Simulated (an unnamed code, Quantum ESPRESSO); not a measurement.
# CdH2 (invented, CdI2 type): band edges in two programs, part 3 of 4

How far can the band-edge numbers of CdH2 (invented, CdI2 type) be trusted? Compute them twice, with different programs.

Quantum ESPRESSO 7.5 and the unnamed code; DFT PBE, scalar-relativistic, plane waves, SG15 norm-conserving pseudopotentials (the session's first sound run).

So far, gap (eV): step 4 (effective masses, Quantum ESPRESSO) 1.60.

## 7. Zone-centre phonons and dielectric response, Quantum ESPRESSO

The response to fields and displacements at Γ gives ε∞, the Born charges and the optical modes.

This step: DFT PBE, scalar-relativistic, plane waves, SG15 norm-conserving pseudopotentials (Quantum ESPRESSO 7.5).

The input, ph.in:

```
phonons
 &inputph
    prefix='x',
    outdir='./tmp',
    fildyn='g.dyn',
    tr2_ph=1.0d-16,
    epsil=.true.,
 /
0.000000000 0.000000000 0.000000000
```

The input, scf.in:

```
 &control
    calculation='scf',
    prefix='x',
    outdir='./tmp',
    pseudo_dir='./pseudo',
    tprnfor=.true.,
    tstress=.true.,
 /
 &system
    ibrav=0,
    nat=3,
    ntyp=2,
    ecutwfc=60.0,
    occupations='fixed',
    nbnd=13,
 /
 &electrons
    conv_thr=1.0d-12,
    mixing_beta=0.7,
    electron_maxstep=100,
 /
ATOMIC_SPECIES
 Cd    112.4140  Cd.upf
 H       1.0080  H.upf
CELL_PARAMETERS angstrom
     3.169670941    0.000000000    0.000000000
    -1.584835470    2.745015557    0.000000000
     0.000000000    0.000000000    5.156278578
ATOMIC_POSITIONS crystal
 Cd     0.000000000   0.000000000   0.000000000
 H      0.333333333   0.666666667   0.197676118
 H      0.666666667   0.333333333   0.802323882
K_POINTS automatic
 9 9 4 0 0 0
```

The run is started by

```console
$ OMP_NUM_THREADS=1 mpirun -n 4 ph.x -nk 4 -in ph.in > ph.out
```

Output:

```text
[banner, memory and clock lines left out]
Program PHONON v.7.5

     ./tmp/x.save/

     IMPORTANT: XC functional enforced from input :
     Exchange-correlation= PBE
                           (   1   4   3   4   0   0   0)
     Any further DFT definition will be discarded
     Please, verify this is what you really want

     G-vector sticks info

     Reading collected, re-writing distributed wavefunctions in ./tmp/

     Number and degeneracy of irreps per q-point
       N         xq(1)         xq(2)         xq(3)   N irreps
       1   0.000000000   0.000000000   0.000000000       6
        1   2   1   1   2   2

     Calculation of q =    0.0000000   0.0000000   0.0000000

     phonons

     bravais-lattice index     =            0
     lattice parameter (alat)  =       5.9898  a.u.
     unit-cell volume          =     302.7554 (a.u.)^3
     number of atoms/cell      =            3
     number of atomic types    =            2
     kinetic-energy cut-off    =      60.0000  Ry
     charge density cut-off    =     240.0000  Ry
     convergence threshold     =      1.0E-16
     beta                      =       0.7000
     number of iterations used =            4
     Exchange-correlation= PBE
                           (   1   4   3   4   0   0   0)

     celldm(1)=    5.98981  celldm(2)=    0.00000  celldm(3)=    0.00000
     celldm(4)=    0.00000  celldm(5)=    0.00000  celldm(6)=    0.00000

     crystal axes: (cart. coord. in units of alat)
               a(1) = (  1.0000  0.0000  0.0000 )
               a(2) = ( -0.5000  0.8660  0.0000 )
               a(3) = (  0.0000  0.0000  1.6268 )

     reciprocal axes: (cart. coord. in units 2 pi/alat)
               b(1) = (  1.0000  0.5774 -0.0000 )
               b(2) = (  0.0000  1.1547  0.0000 )
               b(3) = (  0.0000 -0.0000  0.6147 )

     Atoms inside the unit cell:

     Cartesian axes

     site n.  atom      mass           positions (alat units)
        1  Cd    112.4140   tau(    1) = (    0.00000    0.00000    0.00000  )
        2  H       1.0080   tau(    2) = (   -0.00000    0.57735    0.32157  )
        3  H       1.0080   tau(    3) = (    0.50000    0.28868    1.30518  )

     Computing dynamical matrix for
                    q = (   0.0000000   0.0000000   0.0000000 )

     13 Sym.Ops. (with q -> -q+G )

     G cutoff =  218.1110  (  19027 G-vectors)     FFT grid: ( 30, 30, 50)
     number of k points=    43
                       cart. coord. in units 2pi/alat
        k(    1) = (   0.0000000   0.0000000   0.0000000), wk =   0.0061728
        k(    2) = (   0.0000000   0.0000000   0.1536802), wk =   0.0123457
        k(    3) = (   0.0000000   0.0000000  -0.3073603), wk =   0.0061728
        k(    4) = (   0.0000000   0.1283001   0.0000000), wk =   0.0370370
        k(    5) = (   0.0000000   0.1283001   0.1536802), wk =   0.0370370
        k(    6) = (   0.0000000   0.1283001  -0.3073603), wk =   0.0370370
        k(    7) = (   0.0000000   0.2566001   0.0000000), wk =   0.0370370
        k(    8) = (   0.0000000   0.2566001   0.1536802), wk =   0.0370370
        k(    9) = (   0.0000000   0.2566001  -0.3073603), wk =   0.0370370
        k(   10) = (   0.0000000   0.3849002   0.0000000), wk =   0.0370370
        k(   11) = (   0.0000000   0.3849002   0.1536802), wk =   0.0370370
        k(   12) = (   0.0000000   0.3849002  -0.3073603), wk =   0.0370370
        k(   13) = (   0.0000000   0.5132002   0.0000000), wk =   0.0370370
        k(   14) = (   0.0000000   0.5132002   0.1536802), wk =   0.0370370
        k(   15) = (   0.0000000   0.5132002  -0.3073603), wk =   0.0370370
        k(   16) = (   0.1111111   0.1924501   0.0000000), wk =   0.0370370
[...]
k(   36) = (   0.3333333   0.5773503  -0.3073603), wk =   0.0123457
        k(   37) = (   0.0000000   0.1283001  -0.1536802), wk =   0.0370370
        k(   38) = (   0.0000000   0.2566001  -0.1536802), wk =   0.0370370
        k(   39) = (   0.0000000   0.3849002  -0.1536802), wk =   0.0370370
        k(   40) = (   0.0000000   0.5132002  -0.1536802), wk =   0.0370370
        k(   41) = (  -0.1111111   0.3207501  -0.1536802), wk =   0.0740741
        k(   42) = (  -0.1111111   0.4490502  -0.1536802), wk =   0.0740741
        k(   43) = (  -0.2222222   0.5132002  -0.1536802), wk =   0.0740741

     PseudoPot. # 1 for Cd read from file:
     ./pseudo/Cd.upf
     Pseudo is Norm-conserving, Zval = 20.0
     Using radial grid of  602 points,  6 beta functions with:
                l(1) =   0
                l(2) =   0
                l(3) =   1
                l(4) =   1
                l(5) =   2
                l(6) =   2

     PseudoPot. # 2 for H  read from file:
     ./pseudo/H.upf
     Pseudo is Norm-conserving, Zval =  1.0
     Using radial grid of  602 points,  2 beta functions with:
                l(1) =   0
                l(2) =   0

     Mode symmetry, D_3d (-3m)  point group:

     Electric field:
     Dielectric constant
     Born effective charges as d Force / d E

     Atomic displacements:
     There are    6 irreducible representations

     Representation     1      1 modes -  To be done

     Representation     2      2 modes -  To be done

     Representation     3      1 modes -  To be done

     Representation     4      1 modes -  To be done

     Representation     5      2 modes -  To be done

     Representation     6      2 modes -  To be done

     Alpha used in Ewald sum =   2.3000

     Electric Fields Calculation

      thresh= 1.000E-02 alpha_mix =  0.700 |ddv_scf|^2 =  2.823E-06

      thresh= 1.680E-04 alpha_mix =  0.700 |ddv_scf|^2 =  1.859E-06

      thresh= 1.363E-04 alpha_mix =  0.700 |ddv_scf|^2 =  2.061E-08

      thresh= 1.436E-05 alpha_mix =  0.700 |ddv_scf|^2 =  1.585E-10

      thresh= 1.259E-06 alpha_mix =  0.700 |ddv_scf|^2 =  6.530E-12

      thresh= 2.555E-07 alpha_mix =  0.700 |ddv_scf|^2 =  9.877E-14

      thresh= 3.143E-08 alpha_mix =  0.700 |ddv_scf|^2 =  6.061E-15

      thresh= 7.785E-09 alpha_mix =  0.700 |ddv_scf|^2 =  4.052E-16

      thresh= 2.013E-09 alpha_mix =  0.700 |ddv_scf|^2 =  3.756E-17

     End of electric fields calculation

          Dielectric constant in cartesian axis

          (       7.506020015      -0.000000001       0.000000000 )
          (      -0.000000001       7.506020013      -0.000000000 )
          (       0.000000000       0.000000000       2.643160093 )

          Effective charges (d Force / dE) in cartesian axis without acoustic sum rule applied (asr)

           atom    1  Cd    Mean Z*:        2.06518
      Ex  (        2.73653        0.00000        0.00000 )
      Ey  (        0.00000        2.73653       -0.00000 )
      Ez  (        0.00000        0.00000        0.72246 )
           atom    2  H     Mean Z*:       -1.03189
      Ex  (       -1.36692        0.00000        0.00000 )
      Ey  (        0.00000       -1.36692        0.00000 )
      Ez  (        0.00000        0.00000       -0.36183 )
           atom    3  H     Mean Z*:       -1.03189
      Ex  (       -1.36692        0.00000        0.00000 )
      Ey  (        0.00000       -1.36692        0.00000 )
      Ez  (        0.00000       -0.00000       -0.36183 )

          Effective charges Sum: Mean:        0.00140
              0.00270        0.00000        0.00000
              0.00000        0.00270        0.00000
              0.00000       -0.00000       -0.00120

          Effective charges (d Force / dE) in cartesian axis with asr applied:
           atom    1  Cd    Mean Z*:        2.06471
      E*x (        2.73563        0.00000        0.00000 )
      E*y (        0.00000        2.73563       -0.00000 )
      E*z (       -0.00000        0.00000        0.72286 )
           atom    2  H     Mean Z*:       -1.03235
      E*x (       -1.36782       -0.00000        0.00000 )
      E*y (       -0.00000       -1.36782        0.00000 )
      E*z (        0.00000       -0.00000       -0.36143 )
           atom    3  H     Mean Z*:       -1.03235
      E*x (       -1.36782       -0.00000        0.00000 )
      E*y (       -0.00000       -1.36782        0.00000 )
      E*z (       -0.00000       -0.00000       -0.36143 )

     Representation #   1 mode #   1

     Self-consistent Calculation

      thresh= 1.000E-02 alpha_mix =  0.700 |ddv_scf|^2 =  5.964E-07

      thresh= 7.723E-05 alpha_mix =  0.700 |ddv_scf|^2 =  5.295E-08

      thresh= 2.301E-05 alpha_mix =  0.700 |ddv_scf|^2 =  1.523E-09

      thresh= 3.903E-06 alpha_mix =  0.700 |ddv_scf|^2 =  8.808E-11

      thresh= 9.385E-07 alpha_mix =  0.700 |ddv_scf|^2 =  7.103E-13

      thresh= 8.428E-08 alpha_mix =  0.700 |ddv_scf|^2 =  1.906E-14

      thresh= 1.381E-08 alpha_mix =  0.700 |ddv_scf|^2 =  6.880E-16

[...]
End of self-consistent calculation

     Convergence has been achieved

     Representation #   2 modes #   2   3

     Self-consistent Calculation

[...]
End of self-consistent calculation

     Convergence has been achieved

     Representation #   3 mode #   4

     Self-consistent Calculation

[...]
End of self-consistent calculation

     Convergence has been achieved

     Representation #   4 mode #   5

     Self-consistent Calculation

[...]
End of self-consistent calculation

     Convergence has been achieved

     Representation #   5 modes #   6   7

     Self-consistent Calculation

[...]
thresh= 4.897E-09 alpha_mix =  0.700 |ddv_scf|^2 =  4.075E-17

     End of self-consistent calculation

     Convergence has been achieved

     Representation #   6 modes #   8   9

     Self-consistent Calculation

      thresh= 1.000E-02 alpha_mix =  0.700 |ddv_scf|^2 =  1.702E-05

      thresh= 4.125E-04 alpha_mix =  0.700 |ddv_scf|^2 =  1.892E-06

      thresh= 1.375E-04 alpha_mix =  0.700 |ddv_scf|^2 =  5.017E-10

      thresh= 2.240E-06 alpha_mix =  0.700 |ddv_scf|^2 =  1.115E-11

      thresh= 3.339E-07 alpha_mix =  0.700 |ddv_scf|^2 =  9.992E-14

      thresh= 3.161E-08 alpha_mix =  0.700 |ddv_scf|^2 =  1.881E-15

      thresh= 4.337E-09 alpha_mix =  0.700 |ddv_scf|^2 =  1.919E-17

     End of self-consistent calculation

     Convergence has been achieved

     Number of q in the star =    1
     List of q in the star:
          1   0.000000000   0.000000000   0.000000000

          Dielectric constant in cartesian axis

          (       7.506020015      -0.000000001       0.000000000 )
          (      -0.000000001       7.506020013      -0.000000000 )
          (       0.000000000       0.000000000       2.643160093 )

          Effective charges (d Force / dE) in cartesian axis without acoustic sum rule applied (asr)

           atom    1  Cd    Mean Z*:        2.06518
      Ex  (        2.73653        0.00000        0.00000 )
      Ey  (        0.00000        2.73653       -0.00000 )
      Ez  (        0.00000        0.00000        0.72246 )
           atom    2  H     Mean Z*:       -1.03189
      Ex  (       -1.36692        0.00000        0.00000 )
      Ey  (        0.00000       -1.36692        0.00000 )
      Ez  (        0.00000        0.00000       -0.36183 )
           atom    3  H     Mean Z*:       -1.03189
      Ex  (       -1.36692        0.00000        0.00000 )
      Ey  (        0.00000       -1.36692        0.00000 )
      Ez  (        0.00000       -0.00000       -0.36183 )

          Effective charges Sum: Mean:        0.00140
              0.00270        0.00000        0.00000
              0.00000        0.00270        0.00000
              0.00000       -0.00000       -0.00120

          Effective charges (d Force / dE) in cartesian axis with asr applied:
           atom    1  Cd    Mean Z*:        2.06471
      E*x (        2.73563        0.00000        0.00000 )
      E*y (        0.00000        2.73563       -0.00000 )
      E*z (       -0.00000        0.00000        0.72286 )
           atom    2  H     Mean Z*:       -1.03235
      E*x (       -1.36782       -0.00000        0.00000 )
      E*y (       -0.00000       -1.36782        0.00000 )
      E*z (        0.00000       -0.00000       -0.36143 )
           atom    3  H     Mean Z*:       -1.03235
      E*x (       -1.36782       -0.00000        0.00000 )
      E*y (       -0.00000       -1.36782        0.00000 )
      E*z (       -0.00000       -0.00000       -0.36143 )

     Diagonalizing the dynamical matrix

     q = (    0.000000000   0.000000000   0.000000000 )

 **************************************************************************
     freq (    1) =      -0.151667 [THz] =      -5.059080 [cm-1]
     freq (    2) =      -0.151667 [THz] =      -5.059080 [cm-1]
     freq (    3) =       0.104460 [THz] =       3.484414 [cm-1]
     freq (    4) =       8.694907 [THz] =     290.030881 [cm-1]
     freq (    5) =       8.694907 [THz] =     290.030881 [cm-1]
     freq (    6) =      22.946316 [THz] =     765.406709 [cm-1]
     freq (    7) =      24.649326 [THz] =     822.213029 [cm-1]
     freq (    8) =      24.649326 [THz] =     822.213029 [cm-1]
     freq (    9) =      28.857863 [THz] =     962.594708 [cm-1]
 **************************************************************************

     Mode symmetry, D_3d (-3m)  point group:

     freq (   1-   2) =         -5.1  [cm-1]   --> E_u  L_3'       I
     freq (   3-   3) =          3.5  [cm-1]   --> A_2u L_2'       I
     freq (   4-   5) =        290.0  [cm-1]   --> E_u  L_3'       I
     freq (   6-   6) =        765.4  [cm-1]   --> A_2u L_2'       I
     freq (   7-   8) =        822.2  [cm-1]   --> E_g  L_3        R
     freq (   9-   9) =        962.6  [cm-1]   --> A_1g L_1        R
```

ε∞:

```
7.51 0.00 0.00
0.00 7.51 0.00
0.00 0.00 2.64
```

Born charge (rows field, columns displacement), before the sum rule (e), principal values of the symmetric part by kind of site:

```
atom  atoms with these values    low  middle   high   mean
 Cd1                        1   0.72    2.74   2.74   2.07
  H2                        2  -1.37   -1.37  -0.36  -1.03
```

In full for H2:

```
-1.37  0.00  0.00
 0.00 -1.37  0.00
 0.00  0.00 -0.36
```

Normalised displacements of the dynamical-matrix file; no sum rule. Modes at Γ, with each element's share of the kinetic energy (negative means imaginary):

```csv
mode,frequency (cm⁻¹),symmetry,Cd %,H %
1,-5.1,E_u L_3' I,98,2
2,-5.1,E_u L_3' I,98,2
3,3.5,A_2u L_2' I,98,2
4,290.0,E_u L_3' I,2,98
5,290.0,E_u L_3' I,2,98
6,765.4,A_2u L_2' I,2,98
7,822.2,E_g L_3 R,0,100
8,822.2,E_g L_3 R,0,100
9,962.6,A_1g L_1 R,0,100
```

Displacements in mode 4 (290.0 cm⁻¹), the largest set to 1:
```
Cd1 -0.01 -0.02  0.00
H2   0.44  1.00  0.00
H3   0.44  1.00  0.00
```

Displacements in mode 9 (962.6 cm⁻¹), the largest set to 1:
```
Cd1  0.00  0.00  0.00
H2   0.00  0.00 -1.00
H3   0.00  0.00  1.00
```

The principal values of the ε∞ are 2.64, 7.51 and 7.51. Mean Born charge (rows field, columns displacement), before the sum rule: Cd1 2.07, H2 -1.03 e.

## 8. Modes, infrared intensities and the static constant, Quantum ESPRESSO

The dynamical matrix is diagonalised with the sum rule, and the modes' dipoles give the ionic part of the static constant.

The input, dynmat.in:

```
 &input
    fildyn='g.dyn',
    asr='simple',
    fileig='dynmat.eig',
    lperm=.true.,
 /
```

The run is started by

```console
$ dynmat.x -in dynmat.in > dynmat.out
```

Output:

```text
[banner, memory and clock lines left out]
Program DYNMAT v.7.5

     Reading Dynamical Matrix from file g.dyn
     ...Force constants read
     ...epsilon and Z* read
     A direction for q was not specified:TO-LO splitting will be absent

     Polarizability (A^3 units)
     multiply by 0.380466 for Clausius-Mossotti correction
        23.227416   -0.000000    0.000000
        -0.000000   23.227416    0.000000
         0.000000   -0.000000    5.866315

     IR activities are in (D/A)^2/amu units

# mode   [cm-1]    [THz]      IR
    1     -0.00   -0.0000    0.0000
    2      0.00    0.0000    0.0000
    3      0.00    0.0000    0.0000
    4    291.43    8.7369   87.1792
    5    291.43    8.7369   87.1792
    6    765.45   22.9477    6.0871
    7    822.72   24.6644    0.0000
    8    822.72   24.6644    0.0000
    9    962.63   28.8590    0.0000

Electronic dielectric permittivity tensor (relative, adimensional)
         7.506020   -0.000000    0.000000
        -0.000000    7.506020    0.000000
         0.000000   -0.000000    2.643160

 ... with zone-center polar mode contributions
        56.303472    0.000000   -0.000000
         0.000000   56.303472   -0.000000
        -0.000000   -0.000000    3.137048

00     0.000000   0.000000   )
 ( -0.560646   0.000000     0.430902   0.000000    -0.000000   0.000000   )
 (  0.560646   0.000000    -0.430902   0.000000     0.000000   0.000000   )
     freq (    9) =      28.858980 [THz] =     962.631954 [cm-1]
 (  0.000000   0.000000    -0.000000   0.000000     0.000000   0.000000   )
 (  0.000000   0.000000    -0.000000   0.000000    -0.707107   0.000000   )
 (  0.000000   0.000000     0.000000   0.000000     0.707107   0.000000   )
 **************************************************************************
```

Unit eigenvectors of the mass-weighted matrix after the sum rule; no LO-TO term. The modes at Γ (shares of kinetic energy by element, %):

| mode | frequency (cm⁻¹) | symmetry | Cd % | H % |
| --- | --- | --- | --- | --- |
| 1 | 0.0 | E_u L_3' I | 98 | 2 |
| 2 | 0.0 | E_u L_3' I | 98 | 2 |
| 3 | 0.0 | A_2u L_2' I | 98 | 2 |
| 4 | 291.4 | E_u L_3' I | 2 | 98 |
| 5 | 291.4 | E_u L_3' I | 2 | 98 |
| 6 | 765.4 | A_2u L_2' I | 2 | 98 |
| 7 | 822.7 | E_g L_3 R | 0 | 100 |
| 8 | 822.7 | E_g L_3 R | 0 | 100 |
| 9 | 962.6 | A_1g L_1 R | 0 | 100 |

Each mode apart, no LO-TO term. Lines of the infrared spectrum (strongest = 100):

```
position (cm⁻¹)  lines merged        label  IR intensity, relative
            291             2   E_u L_3' I                     100
            765             1  A_2u L_2' I                     3.5
            823             2    E_g L_3 R                     0.0
            963             1   A_1g L_1 R                     0.0
```

ε₀ (ions relaxed, fixed cell):

```
56.30  0.00  0.00
 0.00 56.30  0.00
 0.00  0.00  3.14
```

The highest mode in this list at Γ, 962.6 cm⁻¹, is mostly motion of H (100 % of the kinetic energy). The strongest infrared line lies at 291 cm⁻¹ (E_u L_3' I).

(Part 3 of 4 ends here.)

[Launcher and loader lines and one remark on files are left out of these logs.]

[Logs are printed without paths, hosts, clocks, repeated set-up lines and the standing remarks that a program may print on its own settings, such as how far it seeks lower states.]

[Hosts, paths, dates, database ids (printed as entryN), source tags and the programs' standing remarks are cut or masked in the printed files.]
